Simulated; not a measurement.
# Meshes and cutoff for the phonons of Li (Im-3m, 1 atom in the cell)

Wanted: convergence of the phonons of Li (Im-3m, 1 atom in the cell) against cost.

Main program and level: unnamed code; DFT PBE, scalar-relativistic, plane waves, PAW.

### Step 1. Set-up

It takes space group Im-3m (No. 229, cubic). Conventional cell: a = 3.432 Å, b = 3.432 Å, c = 3.432 Å, α = 90.00°, β = 90.00°, γ = 90.00°. Li has 8 Li at 2.97 Å nearest.

### Step 2. Tight relaxation

Phonons need a cell at rest on their own settings, so the relaxation is repeated with tight tolerances on forces and stress, using the mesh and the filling of the phonon run that follows.

File input.yaml:

```yaml
crystal:
  lattice:
    - [-1.7158076011, 1.7158076011, 1.7158076011]
    - [1.7158076011, -1.7158076011, 1.7158076011]
    - [1.7158076011, 1.7158076011, -1.7158076011]
  atoms:
    - { symbol: Li, position: [0.0, 0.0, 0.0] }
kpoints:
  mp_grid: { grid: [16, 16, 16] }
hamiltonian:
  xc: pbe
scf:
  occupations: { method: methfessel_paxton, width: 0.15 }
output:
  forces: true
  stress: true
  eigenvalues: true
relax:
  adjacent_minimum: "off"
  f_tol: 0.001
  max_steps: 60
  cell: { stress_tol: 0.01 }
```

The run is started by

```
dft run input.yaml --threads 4 --pin off --max-ram 7168MiB --backend cpu --events-out ev --progress --plain --runs-dir out
```

Numbers of over 12 decimals in the logs are rounded to 6 here.

Log:

```text
Engine: dft, aarch64-unknown-linux-gnu
Pseudopotentials: kind: paw
Pseudopotential: Li, paw, valence charge 3, recommended cutoff 420 eV (normal), Li.paw
Functional definition: PBE
  parameter kappa = 0.804
  parameter beta = 0.066725
  exchange = pbe_x(kappa = kappa, mu = beta*pi^2/3)
  correlation = pbe_c(beta = beta)
Crystal: 1 atoms, lattice volume = 20.205 Å³
[...]
--- Relaxed structure (3 steps of the walk, 3 accepted, 1 SCFs on fresh bases) ---
  F+E_penalty+E_count = -204.68687936 eV   max|allowed force component| = 0.000e0 eV/Å   (the final SCF, on the basis selected at the relaxed cell)
  cell:  # Å, volume = 20.2659 Å³
    - [-1.717521, 1.717521, 1.717521]
    - [1.717521, -1.717521, 1.717521]
    - [1.717521, 1.717521, -1.717521]
  atoms:
    - { symbol: Li, position: [0.0, 0.0, 0.0] }
[key lines of the parts left out:]
SCF converged after 4 iterations
Free energy (F): -204.686879 eV
Fermi energy:    1.012334 eV
P = ⅓ Tr σ = -0.0004 GPa (-0.004 kbar)
```

Wall time 1.3 s (4 threads of Arm Neoverse V2, shared host); peak memory 0.27 GiB.

Little changed from the start: no atom moved by 0.005 Å and no cell edge by 0.1 %.

This step gave:

| Item | Value |
| --- | --- |
| pressure | -3.67e-4 GPa |
| volume per atom | 20.27 Å³ |
| gap on the k-mesh | 0 eV |

The forces vanish by symmetry and the pressure is 0.000 GPa, within the tolerances set. The cell now holds 20.27 Å³/atom.

### Step 3. Response at finite wavevector

Stability and thermal properties need the whole zone. Linear response on a 4×4×4 q mesh gives force constants as far as a supercell of that size would.

File input.yaml:

```yaml
crystal:
  lattice:
    - [-1.7175206876, 1.7175206876, 1.7175206876]
    - [1.7175206876, -1.7175206876, 1.7175206876]
    - [1.7175206876, 1.7175206876, -1.7175206876]
  atoms:
    - { symbol: Li, position: [0.0, 0.0, 0.0] }
kpoints:
  mp_grid: { grid: [16, 16, 16] }
hamiltonian:
  xc: pbe
scf:
  occupations: { method: methfessel_paxton, width: 0.15 }
output:
  eigenvalues: true
phonons:
  method: dfpt
  qmesh: [4, 4, 4]
  temperatures: { t_max: 1000, t_step: 50 }
  qpath:
    path:
      - [[0.0, 0.0, 0.0], [0.5, -0.5, 0.5], [0.0, 0.0, 0.5], [0.0, 0.0, 0.0], [0.25, 0.25, 0.25], [0.5, -0.5, 0.5]]
      - [[0.25, 0.25, 0.25], [0.0, 0.0, 0.5]]
    npoints: 10
```

Log:

```text
[...]
Crystal: 1 atoms, lattice volume = 20.266 Å³
Basis set: ecut = 420 eV, 381 PW (Γ), exchange–correlation on 40×40×40 points (8 copies of the dense FFT grid, shifted against one another)
Bands: 6, of which v1, the nominal top of the filled ones, is band 2 counted from 1 (1 counted from 0)
Symmetry: 48 space group operations
k-points: 145 of 4096
[...]
SCF iter   1: F=—  HF=-204.686884 eV  |F-HF|=—  |Δ(HF+E_count)|=         —  Δρ=1.35e-4  dr2=2.61e-6  ethr=1.77e-3  ⟨swp⟩=4.2  Hψ=6729  notcnv=0
[...]
SCF iter   5: F=-204.686879 eV  HF=-204.686879 eV  |F-HF|=1.99e-13  |Δ(HF+E_count)|=  1.77e-10  S|Δr|=    0.00e0  Δρ=7.59e-8  dr2=4.72e-13  ethr=1.00e-12  ⟨swp⟩=4.6  Hψ=2438  notcnv=0
SCF 1 converged in 5 iterations: F = -204.686879 eV  dr2 = 4.72e-13
[...]
NSCF: frozen V_eff on 145 k-points
[...]
DFPT response loops at q = (0, 0, 0) (fractional): preconditioner auto → Kerker (q_TF=auto, 1.984 Å⁻¹) (partly filled bands, converged f_vac=0.000); β = 1.00, the filter's whole step (`scf.mixing.beta` (0.50) is not read by the response loops under this deck's `scf.mixing.preconditioner`; to damp them name `kerker` or `kerker_dos`, under which they read `scf.mixing.beta`, and type it under 1.00, their step now; both keys bind the ground state too); Broyden in place of MSR1
[...]
SCF converged after 5 iterations
[...]
Free energy (F): -204.686879 eV
[...]
Internal energy: -204.686131 eV  (E = F + TS)
E sigma→0 (E₀):  -204.686692 eV
Entropy (-TS):   -0.000749 eV (-0.749 meV/atom)
Fermi energy:    1.012334 eV
[...]
--- Band table (eV; the first three rows and the last of 145) ---
[...]
--- Phonons (Γ-DFPT): 1 representative perturbation + reference (Σ response iterations 3) ---
  ASR residual: 3.201e-5 → 0.000e0 eV/Å²; symmetrization residual: 1.042e-13 eV/Å²
  ASR residual per site (eV/Å²): 3.20e-5
  Γ frequencies (cm⁻¹): 0.00 0.00 0.00
--- Phonons (arbitrary-q DFPT): 8 irreducible q on the 4×4×4 mesh ---
  q = [0.0000, 0.0000, 0.0000] (star 1, of the zone-centre solve; hermiticity 1.27e-9, symmetrization 3.26e-9): -0.00 -0.00 0.00
  q = [0.0000, 0.0000, 0.2500] (star 12, 2 solved perturbations in 3336 linear systems a pass and spin channel, the states on 2176 of 4096 k-point pairs; hermiticity 3.42e-8, symmetrization 2.06e-8): 32.98 134.05 226.09
[...]
q = [0.2500, 0.2500, 0.2500] (star 2, 1 solved perturbation on 589 of 4096 k-point pairs; hermiticity 3.55e-8, symmetrization 1.77e-8): 261.99 261.99 261.99
[...]
sum rule: each row above includes the acoustic sum rule's correction from the zone centre's row sums; it moved no ω² by more than (1.12 cm⁻¹)²
  mesh force constants: q→R imaginary residual 0.00e0; ASR residual 3.201e-5 → 0.000e0 eV/Å²; symmetrization residual 8.882e-16 eV/Å²
  interpolated dispersion: 62 rows × 3 modes
  density of states and harmonic sums: on the 28×28×28 q-mesh, interpolated from the force constants of a 4×4×4 supercell (no non-analytic term)
  largest difference from the sums on the solved wave vectors: F 4.69e-3 eV, S 1.05e-5 and C_V 3.84e-6 eV/K
  zero-point energy: 0.039697 eV/cell   skipped modes (ω ≤ 0): 7, of them read as no rigid motion or as one in doubt: 4 (2.187e-3 modes/cell left out, lowest -14.96 cm⁻¹)   left out of the sums: 7.74e-4 of the cell's modes: C_V's classical limit lies that fraction below 3 k_B per atom; for a crystal, a wire or a layer, F and S can be off by more, and a phonons.interpolated_qmesh denser along its periods is the remedy for the sampling
```

Elapsed: 22 s, on 4 threads; peak memory 1.1 GiB; 81 s of CPU time.

This step gave:

```
sum-rule residual before enforcement                    : 3.20e-5 eV/Å²
lowest frequency on the path                            : -14.73 cm⁻¹
highest frequency on the path or at a solved wavevector : 330.8 cm⁻¹
lowest mode on the q mesh (acoustic modes at Γ apart)   : 32.98 cm⁻¹
```

Frequencies (cm⁻¹) solved at each irreducible wavevector; negative means imaginary. Frequencies by wavevector, by row:

```
q in reciprocal lattice units  star  mode 1  mode 2  mode 3
                        0 0 0     1       0       0       0
                     0 0 0.25    12      33   134.1   226.1
                     0 0 -0.5     6    40.3   183.7   317.9
                  0 0.25 0.25    24   126.4   248.3   299.4
               0.25 0.25 0.25     2     262     262     262
              0.25 0.25 -0.25     6   212.1     225     225
               0.25 -0.5 -0.5    12     216   282.1   312.3
               -0.5 -0.5 -0.5     1   330.8   330.8   330.8
```

Interpolated from a 4×4×4 q mesh. Phonon branches along the path, in cm⁻¹:

```
    point  branch 1  branch 2  branch 3
        Γ         0         0         0
  halfway       212       225       225
        H       331       331       331
  halfway       216       282       312
        N        40       184       318
  halfway        33       134       226
        Γ         0         0         0
  halfway       143       143       257
        P       262       262       262
  halfway       165       304       304
        H       331       331       331
jump to P       262       262       262
  halfway       162       234       315
        N        40       184       318
```

The phonon branches as a text plot (rows in cm⁻¹):

```
    324 |          *****    **                          ***   ***
    309 |         *   ******  **                     ***     *
    295 |        **     *                    **   ***   *   *
    280 |              * *      *           *  * *         *
    266 |       **        *                     *      *   *
    252 |               *                  *   *           **
    237 |       *                                            *
    223 |     **         *       *        *   *  *            *
    208 |     **           *                 *        *     *
    194 |    *              *     *                            **
    180 |    *            *  ***         *  *     *          *
    165 |                       *                    *
    151 |   *                                      *
    136 |                        * *       *        *         *
    122 |   *                           *
    108 |  *                      *       *
     93 |                  *        *
     79 |  *                       *                           *
     64 |                   *          * *
     50 | *                    **   **                          *
     36 | *                  **  *      *
     21 |                         *  * *
      7 |*                            *
     -8 |                          ***
         Γ           H       N        Γ         P        H|P    N
```

Symmetry leaves 8 wavevectors to solve. The lowest mode among them, the acoustic zeros apart, lies at q = (0, 0, 0.25) and is real, 33.0 cm⁻¹. Between them the interpolated path dips to 15i cm⁻¹.

### Step 4. Another q mesh, q mesh 2×2×2

The q mesh is changed to 2×2×2, to see how far the force constants must reach.

Changes to input.yaml since step 3:

```diff
@@ -17,3 +17,3 @@
   method: dfpt
-  qmesh: [4, 4, 4]
+  qmesh: [2, 2, 2]
   temperatures: { t_max: 1000, t_step: 50 }
```

Log:

```text
[...]
Crystal: 1 atoms, lattice volume = 20.266 Å³
Basis set: ecut = 420 eV, 381 PW (Γ), exchange–correlation on 40×40×40 points (8 copies of the dense FFT grid, shifted against one another)
Bands: 6, of which v1, the nominal top of the filled ones, is band 2 counted from 1 (1 counted from 0)
Symmetry: 48 space group operations
k-points: 145 of 4096
[...]
SCF iter   1: F=—  HF=-204.686884 eV  |F-HF|=—  |Δ(HF+E_count)|=         —  Δρ=1.35e-4  dr2=2.61e-6  ethr=1.77e-3  ⟨swp⟩=4.2  Hψ=6729  notcnv=0
[...]
SCF iter   5: F=-204.686879 eV  HF=-204.686879 eV  |F-HF|=1.99e-13  |Δ(HF+E_count)|=  1.77e-10  S|Δr|=    0.00e0  Δρ=7.59e-8  dr2=4.72e-13  ethr=1.00e-12  ⟨swp⟩=4.6  Hψ=2438  notcnv=0
SCF 1 converged in 5 iterations: F = -204.686879 eV  dr2 = 4.72e-13
[...]
SCF converged after 5 iterations
[...]
Free energy (F): -204.686879 eV
[...]
Internal energy: -204.686131 eV  (E = F + TS)
E sigma→0 (E₀):  -204.686692 eV
Entropy (-TS):   -0.000749 eV (-0.749 meV/atom)
Fermi energy:    1.012334 eV
[...]
--- Band table (eV; the first three rows and the last of 145) ---
[...]
ASR residual: 3.201e-5 → 0.000e0 eV/Å²; symmetrization residual: 1.042e-13 eV/Å²
  ASR residual per site (eV/Å²): 3.20e-5
  Γ frequencies (cm⁻¹): 0.00 0.00 0.00
--- Phonons (arbitrary-q DFPT): 3 irreducible q on the 2×2×2 mesh ---
[...]
interpolated dispersion: 62 rows × 3 modes
[...]
zero-point energy: 0.037693 eV/cell   skipped modes (ω ≤ 0): 3   left out of the sums: 5.69e-5 of the cell's modes: C_V's classical limit lies that fraction below 3 k_B per atom; for a crystal, a wire or a layer, F and S can be off by more, and a phonons.interpolated_qmesh denser along its periods is the remedy for the sampling
```

The job ended after 4.1 s (4 threads; peak memory 0.49 GiB).

This step gave:

| Item | Value |
| --- | --- |
| lowest frequency on the path | 0 cm⁻¹ |
| mean frequency | 202.7 cm⁻¹ |
| lowest mode on the q mesh (acoustic modes at Γ apart) | 40.32 cm⁻¹ |

Frequencies (cm⁻¹) solved at each irreducible wavevector; negative means imaginary. Frequencies by wavevector, by row:

```
q in reciprocal lattice units  star  mode 1  mode 2  mode 3
                        0 0 0     1       0       0       0
                     0 0 -0.5     6    40.3   183.7   317.9
               -0.5 -0.5 -0.5     1   330.8   330.8   330.8
```

Interpolated from a 2×2×2 q mesh, rough between the solved points. The phonon branches at the labelled points (cm⁻¹):

```
    point  branch 1  branch 2  branch 3
        Γ         0         0         0
  halfway       210       210       249
        H       331       331       331
  halfway       236       268       324
        N        40       184       318
  halfway        28       130       225
        Γ         0         0         0
  halfway       104       104       252
        P       202       202       202
  halfway       179       291       291
        H       331       331       331
jump to P       202       202       202
  halfway       105       193       285
        N        40       184       318
```

The phonon branches as a text plot (rows in cm⁻¹):

```
    324 |         ************                          ***
    310 |         *   **      *                       **       **
    296 |        *     *       *                     *  *     *
    283 |       **      *       *
    269 |               **                  **      *  *     *
    255 |     ***                          *  *    *        *
    241 |                **                    *  *
    227 |                        *        *      *    *    *
    214 |    ***
    200 |                 **                    *          ***
    186 |                   ***   *            *           *  ***
    172 |    *                 *         *           *
    159 |   *                   *             *  *
    145 |                          *         *              *
    131 |   *                    *          *     * *
    117 |  *                            *          *         *
    103 |                  *      * *      *
     90 |                          *      *                   *
     76 |  *
     62 | *                 *       *  * *                     *
     48 |                            *  *                       *
     34 | *                  *****   *
     21 |                         **   *
      7 |*                          ***
         Γ           H       N        Γ         P        H|P    N
```

On this path the spectrum ends at 331 cm⁻¹ (at H). No branch goes imaginary on this path.

### Step 5. Another q mesh, k-mesh 18×18×18, q mesh 3×3×3

The q mesh is changed to 3×3×3, to see how far the force constants must reach; the k mesh is 18×18×18, against 16×16×16 in the base run, so that the q mesh divides it.

Changes to input.yaml since step 4:

```diff
@@ -8,3 +8,3 @@
 kpoints:
-  mp_grid: { grid: [16, 16, 16] }
+  mp_grid: { grid: [18, 18, 18] }
 hamiltonian:
@@ -17,3 +17,3 @@
   method: dfpt
-  qmesh: [2, 2, 2]
+  qmesh: [3, 3, 3]
   temperatures: { t_max: 1000, t_step: 50 }
```

Log:

```text
[...]
Crystal: 1 atoms, lattice volume = 20.266 Å³
Basis set: ecut = 420 eV, 381 PW (Γ), exchange–correlation on 40×40×40 points (8 copies of the dense FFT grid, shifted against one another)
Bands: 6, of which v1, the nominal top of the filled ones, is band 2 counted from 1 (1 counted from 0)
Symmetry: 48 space group operations
k-points: 195 of 5832
[...]
E sigma→0 (E₀):  -204.687009 eV
Entropy (-TS):   -0.000323 eV (-0.323 meV/atom)
Fermi energy:    1.027598 eV
[...]
--- Band table (eV; the first three rows and the last of 195) ---
[...]
ASR residual: 4.430e-5 → 0.000e0 eV/Å²; symmetrization residual: 1.232e-13 eV/Å²
  ASR residual per site (eV/Å²): 4.43e-5
  Γ frequencies (cm⁻¹): 0.00 0.00 0.00
--- Phonons (arbitrary-q DFPT): 4 irreducible q on the 3×3×3 mesh ---
[...]
interpolated dispersion: 62 rows × 3 modes
[...]
[key lines of the parts left out:]
SCF converged after 5 iterations
Free energy (F): -204.687090 eV
```

Run time: 15 s. Hardware: 4 threads; peak memory 0.88 GiB; 54 s of CPU time.

### Step 6. Another q mesh, k-mesh 18×18×18, q mesh 6×6×6

The q mesh is changed to 6×6×6, to see how far the force constants must reach; the k mesh is 18×18×18, against 16×16×16 in the base run, so that the q mesh divides it.

Changes to input.yaml since step 5:

```diff
@@ -17,3 +17,3 @@
   method: dfpt
-  qmesh: [3, 3, 3]
+  qmesh: [6, 6, 6]
   temperatures: { t_max: 1000, t_step: 50 }
```

Log:

```text
[...]
Crystal: 1 atoms, lattice volume = 20.266 Å³
Basis set: ecut = 420 eV, 381 PW (Γ), exchange–correlation on 40×40×40 points (8 copies of the dense FFT grid, shifted against one another)
Bands: 6, of which v1, the nominal top of the filled ones, is band 2 counted from 1 (1 counted from 0)
Symmetry: 48 space group operations
k-points: 195 of 5832
[...]
ASR residual: 4.430e-5 → 0.000e0 eV/Å²; symmetrization residual: 1.232e-13 eV/Å²
  ASR residual per site (eV/Å²): 4.43e-5
  Γ frequencies (cm⁻¹): 0.00 0.00 0.00
--- Phonons (arbitrary-q DFPT): 16 irreducible q on the 6×6×6 mesh ---
[...]
q = [0.0000, 0.1667, 0.3333] (star 48, 3 solved perturbations on 5832 of 5832 k-point pairs: no pair is spared here; hermiticity 2.64e-8, symmetrization 7.15e-20): 118.31 235.44 306.85
[...]
interpolated dispersion: 62 rows × 3 modes
[...]
[key lines of the parts left out:]
SCF converged after 5 iterations
Free energy (F): -204.687090 eV
Fermi energy:    1.027598 eV
```

The job ended after 94 s (4 threads; peak memory 1.4 GiB; 5.9 min of CPU time).

Frequencies (cm⁻¹) solved at each irreducible wavevector; negative means imaginary. Frequencies by wavevector, by row:

```
q in reciprocal lattice units  star  mode 1  mode 2  mode 3
                        0 0 0     1       0       0       0
                   0 0 0.1667    12    26.6    96.7   154.9
                   0 0 0.3333    12      37   160.7   279.1
                     0 0 -0.5     6    44.8   184.8   318.8
              0 0.1667 0.1667    24    86.8     176   243.2
              0 0.1667 0.3333    48   118.3   235.4   306.9
              0 0.3333 0.3333     8   143.4   291.1   291.1
         0.1667 0.1667 0.1667     8   202.3   202.3   291.4
         0.1667 0.1667 0.3333    12   210.9   253.8   296.8
        0.1667 0.1667 -0.1667     6   143.2   143.2   161.1
        0.1667 0.3333 -0.3333    24     158   220.5   276.9
             0.1667 -0.5 -0.5    12   158.1   248.7   317.2
          0.1667 -0.5 -0.3333    24   181.4   279.4   303.8
        0.3333 0.3333 -0.3333     6   263.9   284.7   284.7
             0.3333 -0.5 -0.5    12   267.2   308.6   310.8
               -0.5 -0.5 -0.5     1   330.9   330.9   330.9
```

### Step 7. The series together

Times are for 4 threads of Arm Neoverse V2, shared host. The runs compared:

```
no.  q mesh    k-mesh  lowest frequency on the path (cm⁻¹)   time  memory (GiB)
  1   2×2×2  16×16×16                                    0  4.1 s          0.49
  2   3×3×3  18×18×18                               -46.14   15 s          0.88
  3   6×6×6  18×18×18                                    0   94 s           1.4
```

The runs together. Table of phonon density of states by wavenumber; read off at these points; values in 1/cm⁻¹/cell:

```
wavenumber (cm⁻¹)  2×2×2, 16×16×16  3×3×3, 18×18×18  6×6×6, 18×18×18
                2           3.0e-5           9.0e-4           1.0e-5
               18           2.7e-4           9.7e-4           1.4e-4
               32          0.00165          0.00144          0.00117
               48          0.00449           0.0023          0.00289
               68          0.00619          0.00371          0.00459
               82          0.00768           0.0055          0.00564
               98          0.00944          0.00694          0.00663
              112           0.0114          0.00827          0.00781
              128          0.00852          0.00982          0.00991
              142          0.00807           0.0109          0.00941
              158          0.00858           0.0093          0.00852
              178           0.0110           0.0119          0.00881
              188           0.0143           0.0113          0.00986
              192           0.0134           0.0111           0.0099
              208           0.0106           0.0107           0.0101
              222          0.00942           0.0104           0.0106
              238          0.00912           0.0103           0.0115
              252          0.00964           0.0101           0.0128
              268           0.0118          0.00966           0.0129
              288           0.0159           0.0112           0.0143
              302           0.0165           0.0189           0.0341
              312           0.0171           0.0195           0.0216
              318           0.0155           0.0191           0.0126
              332           1.7e-4          0.00764           3.0e-5
```

[end of part 1 of 3]

[Logs are printed without paths, hosts, clocks, repeated set-up lines and the standing remarks that a program may print on its own settings, such as how far it seeks lower states.]

[Hosts, paths, dates, database ids (printed as entryN), source tags and the programs' standing remarks are cut or masked in the printed files.]
